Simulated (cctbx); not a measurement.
# Diagnosing a refinement

Cell a = 8.3470 Å, b = 8.3470 Å, c = 6.6510 Å, α = 90.00°, β = 90.00°, γ = 120.00°; space group P6_3/mcm (no. 193).

The data are simulated with cctbx, not measured: Cu Kα, λ = 1.54184 Å, to d = 0.8 Å, 95 % of the full sphere, strongest reflection 40000 counts, noise from counting, a 4 % proportional error and a noise floor of 8 counts (s.d.); no absorption.

An anisotropic refinement with weights 1/σ² prints:

```text
Rint 0.037, 173 unique reflections to 0.80 A
cycle     R1     wR2    GooF  max shift (A)
   1  0.0112  0.0305   2.173   0.00021
   2  0.0081  0.0184   1.308   0.00000
final R1 0.0081 wR2 0.0184 GooF 1.308  parameters 10  data/parameter 17.3
atom        x        y        z      Ueq    occ   su(xyz)  su(Uiso or U11)
As1    0.00000  0.38852  0.25000   0.0036  1.000  0.00002  0.0001
Ca1    0.00000  0.75605  0.25000   0.0036  1.000  0.00004  0.0002
Ca2    0.66667  0.33333  0.50000   0.0069  1.000  0.00000  0.0002
difference map: max 1.14 min -0.18 rms 0.06
Q1    0.0000  0.0000  0.0000    2    1.14  2.63 A from Ca1
Q2    0.0000  0.2366  0.0421   12    0.15  1.88 A from As1
Q3    0.1202  0.3634  0.5194   24    0.14  1.83 A from Ca1
Q4    0.0000  0.4007  0.9875   12    0.14  1.75 A from As1
Q5    0.2520  0.6266  0.0460   24    0.13  0.66 A from Ca2
Q6    0.0000  0.4827  0.1226   12    0.12  1.16 A from As1
```

Q: Accept it or mend it, and why?

Mend it. The fault: an atom left out, H at (0, 0, 1/2). Against the right model at the same level, R1 goes from 0.0065 to 0.0081 and GooF from 0.95 to 1.31 and the top difference peak, 1.1 e/Å³, lies 2.63 Å from Ca1. Q1 is the missing atom. With scattering power missing, scale and phases suffer, so peaks may also grow on the heavy atoms.

The compound is Ca5As3H. The right model at the same level gives:

```text
Rint 0.037, 173 unique reflections to 0.80 A
cycle     R1     wR2    GooF  max shift (A)
   1  0.0096  0.0277   1.974   0.00012
   2  0.0065  0.0134   0.953   0.00000
final R1 0.0065 wR2 0.0134 GooF 0.953  parameters 11  data/parameter 15.7
atom        x        y        z      Ueq    occ   su(xyz)  su(Uiso or U11)
As1    0.00000  0.38851  0.25000   0.0038  1.000  0.00002  0.0001
Ca1    0.00000  0.75603  0.25000   0.0038  1.000  0.00003  0.0001
Ca2    0.66667  0.33333  0.50000   0.0070  1.000  0.00000  0.0001
H1     0.00000  0.00000  0.50000   0.0194  1.000  0.00000  0.0093
difference map: max 0.14 min -0.17 rms 0.05
Q1    0.0000  0.2369  0.0417   12    0.15  1.88 A from As1
Q2    0.1207  0.3635  0.5183   24    0.15  1.84 A from Ca1
Q3    0.0000  0.4010  0.9869   12    0.14  1.75 A from As1
Q4    0.0000  0.4815  0.1240   12    0.14  1.14 A from As1
Q5    0.2285  0.6200  0.5801   24    0.12  0.93 A from Ca2
Q6    0.0000  0.2210  0.6235   12    0.12  0.86 A from Ca1
```

This is a model crystal, built by substitution and not relaxed, with assumed displacement parameters.

Run times and hardware (cctbx, Ca5As3H), all on 1 thread of Arm Neoverse V2, shared host:

| run | wall time |
| --- | --- |
| refinement | 0.42 s |
| refinement (altered settings) | 0.4 s |

[Middle refinement cycles are left out of these outputs.]

[Logs are printed without paths, hosts, clocks, repeated set-up lines and the standing remarks that a program may print on its own settings, such as how far it seeks lower states.]
